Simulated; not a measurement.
**As monolayer under biaxial strain in the plane of the sheet**

Wanted: the shifts of the zone-centre modes of As monolayer with strain.

Calculated with an electronic-structure code; DFT PBE, scalar-relativistic, plane waves, PAW; PAW set soft_1.

Most raw output is cut from this account.

**1. The structure**

The cell holds 2 atoms: 2 As. Cell: a = 3.610 Å, b = 3.610 Å, c = 26.580 Å, α = 90.0°, β = 90.0°, γ = 120.0°. Vacuum lies along c. The height across the vacuum is the one that the program set for its solve, not the one typed.

**2. Relaxation**

The cell and atoms are relaxed, since residual forces and stress would shift the frequencies. The program lengthens the typed cell of 20.0 Å along the normal to 26.6 Å, as its cut-off of the electrostatics needs, and moves no atom.

File input.yaml:

```yaml
crystal:
  lattice:
    - [3.61, 0.0, 0.0]
    - [-1.805, 3.12635, 0.0]
    - [0.0, 0.0, 20.0]
  atoms:
    - { symbol: As, position: [0.333333, 0.666667, 0.53475] }
    - { symbol: As, position: [0.666667, 0.333333, 0.46525] }
  periodic: [true, true, false]
kpoints:
  mp_grid: { grid: [9, 9, 1] }
hamiltonian:
  xc: pbe
  pseudopotentials: { kind: paw, paw: { folder: soft_1 } }
scf:
  occupations: { method: gaussian, width: 0.02 }
output:
  forces: true
  stress: true
  eigenvalues: true
relax:
  adjacent_minimum: "off"
  f_tol: 0.005
  max_steps: 80
  cell: { stress_2d_tol: 0.02 }
```

On the command line:

```
dft run input.yaml --threads 4 --pin off --max-ram 16384MiB --backend cpu --events-out ev --progress --plain --runs-dir out
```

Run time: 4.9 s. Hardware: 4 threads of Intel Xeon Platinum 8488C (Sapphire Rapids), shared host; peak memory 0.64 GiB; 17 s of CPU time.

The steps of the relaxation:

| step | energy less that of the first step (eV) | largest force component (eV/Å) | volume (Å³) |
| --- | --- | --- | --- |
| 1 | 0.0000 | 0.0038 | 299.99 |
| 2 | -0.0001 | 0.0097 | 299.52 |
| 3 | 0.0001 | 0.0606 | 299.11 |
| 4 | -0.0001 | 0.0001 | 299.36 |
| 5* | 0.0000 | 0.0000 | 299.36 |

Relaxation steps marked * repeat the geometry before them on a plane-wave basis chosen anew for their cell, so energy and pressure can jump there. Relaxation step 3 was tried and not accepted.

Forces are held to the 12 operations that the run works with; a distortion that breaks them can't arise in this run.

```
cell as run  before  after  change
      a (Å)   3.610  3.606  -0.1 %
      b (Å)   3.610  3.606  -0.1 %
```

Final coordinates:

```
As
1.0
     3.60624    0.00000    0.00000
    -1.80312    3.12309    0.00000
     0.00000    0.00000   26.58000
As
2
Direct
  0.33333 0.66667 0.40238
  0.66667 0.33333 0.35006
```

Numbers from this step:

```yaml
gap_on_the_k_mesh: 1.635 eV
area_per_atom: 5.631 Å²
```

**3. Tight relaxation**

Phonons need small forces and stress, so the relaxation is finished with tight tolerances on 9×9×1 k points.

input.yaml, the sections that differ from step 2:

```yaml
crystal:
  lattice:
    - [3.60623874, 0.0, 0.0]
    - [-1.80311937, 3.1230943609, 0.0]
    - [0.0, 0.0, 26.58]
  atoms:
    - { symbol: As, position: [0.3333333333, 0.6666666667, 0.402383496] }
    - { symbol: As, position: [0.6666666667, 0.3333333333, 0.3500619517] }
  periodic: [true, true, false]
scf:
  occupations: { method: fixed }
relax:
  adjacent_minimum: "off"
  f_tol: 0.001
  max_steps: 60
  cell: { stress_2d_tol: 0.002 }
# kpoints, hamiltonian, output: as in step 2
```

Elapsed: 2.1 s, on 4 threads; peak memory 0.63 GiB.

Little changed from the start: no atom moved by 0.005 Å and no cell edge by 0.1 %.

The largest force component left is 0.048 meV/Å, within the tolerances set.

**4. Zone-centre response at rest**

The force constants come from the linear response of the density to a displacement.

The modes at rest are the reference of the series.

input.yaml, as its differences from that of step 3:

```diff
@@ -17,9 +17,4 @@
 output:
-  forces: true
-  stress: true
   eigenvalues: true
-relax:
-  adjacent_minimum: "off"
-  f_tol: 0.001
-  max_steps: 60
-  cell: { stress_2d_tol: 0.002 }
+phonons:
+  method: dfpt
```

Wall time 15 s (4 threads); peak memory 0.99 GiB.

This step gave:

* sum-rule residual before enforcement: 8.56e-5 eV/Å²
* point group: -3m
* highest optical mode at the zone centre (no LO-TO term): 302.7 cm⁻¹
* lowest optical zone-centre mode: 235.7 cm⁻¹

Patterns of degenerate modes are one choice out of their space. Modes at Γ:

```
mode  frequency (cm⁻¹)  symmetry
   1               0.0  acoustic
   2               0.0  acoustic
   3               0.0  acoustic
   4             235.7        Eg
   5             235.7        Eg
   6             302.7       A1g
```

Displacements in mode 5 (235.7 cm⁻¹), the largest set to 1:
```
As1  0.21  1.00  0.00
As2 -0.21 -1.00  0.00
```

Displacements in mode 6 (302.7 cm⁻¹), the largest set to 1:
```
As1  0.00  0.00 -1.00
As2  0.00  0.00  1.00
```

Before it was imposed, the acoustic sum rule was missed by 8.6e-5 eV/Å². Small misses are needed for a sound result but don't prove that mesh and cutoff are converged. The lowest optical mode is real, 236 cm⁻¹.

**5. A member of the series: biaxial strain of +5 % in the plane of the sheet**

The cell takes a biaxial strain of +5 % in the plane of the sheet. The cell is held, and the atoms relax in it.

input.yaml, the sections that differ from step 4:

```yaml
crystal:
  lattice:
    - [3.7865506769, 0.0, 0.0]
    - [-1.8932753385, 3.279249079, 0.0]
    - [0.0, 0.0, 26.58]
  atoms:
    - { symbol: As, position: [0.3333333333, 0.6666666667, 0.4016891463] }
    - { symbol: As, position: [0.6666666667, 0.3333333333, 0.3507563014] }
  periodic: [true, true, false]
output:
  forces: true
  stress: true
  eigenvalues: true
relax:
  adjacent_minimum: "off"
  f_tol: 0.001
  max_steps: 60
# kpoints, hamiltonian, scf: as in step 4
# phonons: removed
```

The job ended after 4.8 s (4 threads; peak memory 0.63 GiB; 17 s of CPU time).

Relaxation path:

| step | energy less that of the first step (eV) | largest force component (eV/Å) |
| --- | --- | --- |
| 1 | 0.0000 | 0.0978 |
| 2 | 0.0005 | 0.1481 |
| 3 | -0.0004 | 0.0010 |
| 4 | -0.0004 | 0.0011 |
| 5 | -0.0004 | 0.0012 |
| 6 | -0.0004 | 0.0000 |

Relaxation steps 2, 5 were tried and not accepted.

Forces are held to the 12 operations that the run works with; a distortion that breaks them can't arise in this run.

Numbers from this step:

```yaml
gap_on_the_k_mesh: 1.185 eV
area_per_atom: 6.209 Å²
```

The largest force component left is 0.0094 meV/Å.

**6. Zone-centre modes of the member: biaxial strain of +5 % in the plane of the sheet**

The zone-centre modes follow for biaxial strain of +5 % in the plane of the sheet.

input.yaml, the sections that differ from step 5:

```yaml
crystal:
  lattice:
    - [3.786550677, 0.0, 0.0]
    - [-1.8932753385, 3.2792490789, 0.0]
    - [0.0, 0.0, 26.58]
  atoms:
    - { symbol: As, position: [0.3333333333, 0.6666666667, 0.4015231746] }
    - { symbol: As, position: [0.6666666667, 0.3333333333, 0.3509222731] }
  periodic: [true, true, false]
output:
  eigenvalues: true
phonons:
  method: dfpt
# kpoints, hamiltonian, scf: as in step 5
# relax: removed
```

Elapsed: 16 s, on 4 threads; peak memory 1 GiB; 57 s of CPU time.

Numbers from this step:

* sum-rule residual before enforcement: 1.83e-5 eV/Å²
* highest optical mode at the zone centre (no LO-TO term): 284.2 cm⁻¹
* lowest optical zone-centre mode: 216.5 cm⁻¹

Patterns of degenerate modes are one choice out of their space. Modes at Γ:

```
mode  frequency (cm⁻¹)  symmetry
   1               0.0  acoustic
   2               0.0  acoustic
   3               0.0  acoustic
   4             216.5        Eg
   5             216.5        Eg
   6             284.2       A1g
```

The lowest optical mode is real, 216 cm⁻¹, and the highest lies at 284.2 cm⁻¹.

For the highest optical mode at the zone centre (no LO-TO term), step 4 gave 303 cm⁻¹; this run, with strain 5 %, gives 284 cm⁻¹ (-6 %).

**7. Relaxation of a member: biaxial strain of -3 % in the plane of the sheet**

The cell takes a biaxial strain of -3 % in the plane of the sheet. The cell is held, and the atoms relax in it.

input.yaml, the sections that differ from step 6:

```yaml
crystal:
  lattice:
    - [3.4980515778, 0.0, 0.0]
    - [-1.7490257889, 3.0294015301, 0.0]
    - [0.0, 0.0, 26.58]
  atoms:
    - { symbol: As, position: [0.3333333333, 0.6666666667, 0.4027534316] }
    - { symbol: As, position: [0.6666666667, 0.3333333333, 0.3496920161] }
  periodic: [true, true, false]
output:
  forces: true
  stress: true
  eigenvalues: true
relax:
  adjacent_minimum: "off"
  f_tol: 0.001
  max_steps: 60
# kpoints, hamiltonian, scf: as in step 6
# phonons: removed
```

Run time: 3 s. Hardware: 4 threads; peak memory 0.56 GiB; 11 s of CPU time.

Relaxation path:

```
step  energy less that of the first step (eV)  largest force component (eV/Å)
   1                                   0.0000                          0.1385
   2                                  -0.0004                          0.0915
   3                                  -0.0007                          0.0011
   4                                  -0.0007                          0.0010
```

The run keeps the 12 symmetry operations that it works with, so distortions that break them were not tested.

Final coordinates:

```
As
1.0
     3.49805    0.00000    0.00000
    -1.74903    3.02940    0.00000
     0.00000    0.00000   26.58000
As
2
Direct
  0.33333 0.66667 0.40294
  0.66667 0.33333 0.34950
```

Numbers from this step:

```yaml
gap_on_the_k_mesh: 1.296 eV
area_per_atom: 5.299 Å²
```

The largest force component left is 0.97 meV/Å.

**8. Modes of this member: biaxial strain of -3 % in the plane of the sheet**

The zone-centre modes follow for biaxial strain of -3 % in the plane of the sheet.

input.yaml, the sections that differ from step 7:

```yaml
crystal:
  lattice:
    - [3.4980515778, 0.0, 0.0]
    - [-1.7490257889, 3.0294015301, 0.0]
    - [0.0, 0.0, 26.58]
  atoms:
    - { symbol: As, position: [0.3333333333, 0.6666666667, 0.4029423737] }
    - { symbol: As, position: [0.6666666667, 0.3333333333, 0.349503074] }
  periodic: [true, true, false]
output:
  eigenvalues: true
phonons:
  method: dfpt
# kpoints, hamiltonian, scf: as in step 7
# relax: removed
```

Wall time 11 s (4 threads); peak memory 0.93 GiB; 40 s of CPU time.

Numbers from this step:

```
sum-rule residual before enforcement                    : 2.77e-4 eV/Å²
highest optical mode at the zone centre (no LO-TO term) : 314.4 cm⁻¹
lowest optical zone-centre mode                         : 245.2 cm⁻¹
```

Patterns of degenerate modes are one choice out of their space. Modes at Γ:

```
mode  frequency (cm⁻¹)  symmetry
   1               0.0  acoustic
   2               0.0  acoustic
   3               0.0  acoustic
   4             245.2        Eg
   5             245.2        Eg
   6             314.4       A1g
```

The lowest optical mode is real, 245 cm⁻¹, and the highest lies at 314.4 cm⁻¹.

For the highest optical mode at the zone centre (no LO-TO term), step 4 gave 303 cm⁻¹; this run, with strain -3 %, gives 314 cm⁻¹ (+4 %).

**9. All members side by side**

The members are set side by side, also those not shown above.

Energies are extrapolated to zero smearing, and E0 is that at rest; the cell is clamped and the atoms are relaxed. State of the crystal along the series:

```
strain (%)  E - E0 (meV/atom)  gap on mesh (eV)
        -3               20.9             1.296
        -2              9.062              1.42
        -1              2.209             1.533
         0                  0             1.635
         1              2.114             1.727
         2              8.261             1.779
         3              18.17             1.597
         4              31.58             1.384
         5              48.26             1.185
```

Optical modes are counted from below at rest and tracked from member to member by their patterns, and modes that stay within 0.3 cm⁻¹ of each other stand once; labels, where given, are those at rest; the cell is clamped and the atoms are relaxed. Optical modes along the series:

| strain (%) | optical mode 1 Eg (cm⁻¹) | optical mode 2 A1g (cm⁻¹) |
| --- | --- | --- |
| -3 | 245.2 | 314.4 |
| -2 | 242.2 | 310.4 |
| -1 | 239 | 306.5 |
| 0 | 235.7 | 302.7 |
| 1 | 232.1 | 298.9 |
| 2 | 228.5 | 295.1 |
| 3 | 224.6 | 291.4 |
| 4 | 220.6 | 287.8 |
| 5 | 216.5 | 284.2 |

Value and slope at zero strain of a cubic (a lower polynomial where under five rows exist) through the rows within 2 % of rest. Slopes at rest:

```csv
mode,frequency (cm⁻¹),shift per percent of strain (cm⁻¹)
optical mode 1 Eg,235.7,-3.44
optical mode 2 A1g,302.7,-3.82
```

**10. Summary of results**

| Quantity | Value |
| --- | --- |
| members | 9 |
| highest optical mode at the zone centre (no LO-TO term), at rest | 302.7 cm⁻¹ |
| optical mode 1 Eg, shift per percent | -3.44 cm⁻¹ |
| optical mode 2 A1g, shift per percent | -3.82 cm⁻¹ |

**Reading.** The fastest shift in the table of slopes is -3.8 cm⁻¹ for each percent (optical mode 2 A1g). These are harmonic frequencies at zero temperature: anharmonic shifts, linewidths and thermal expansion are left out. The starting cell was built on a prototype and not taken from a measurement. Only the zone centre was solved, so an instability at another wavevector cannot show here. In a sheet the LO-TO splitting vanishes at the zone centre, so no such term is missing here.

[Logs are printed without paths, hosts, clocks, repeated set-up lines and the standing remarks that a program may print on its own settings, such as how far it seeks lower states.]

[Hosts, paths, dates, database ids (printed as entryN), source tags and the programs' standing remarks are cut or masked in the printed files.]
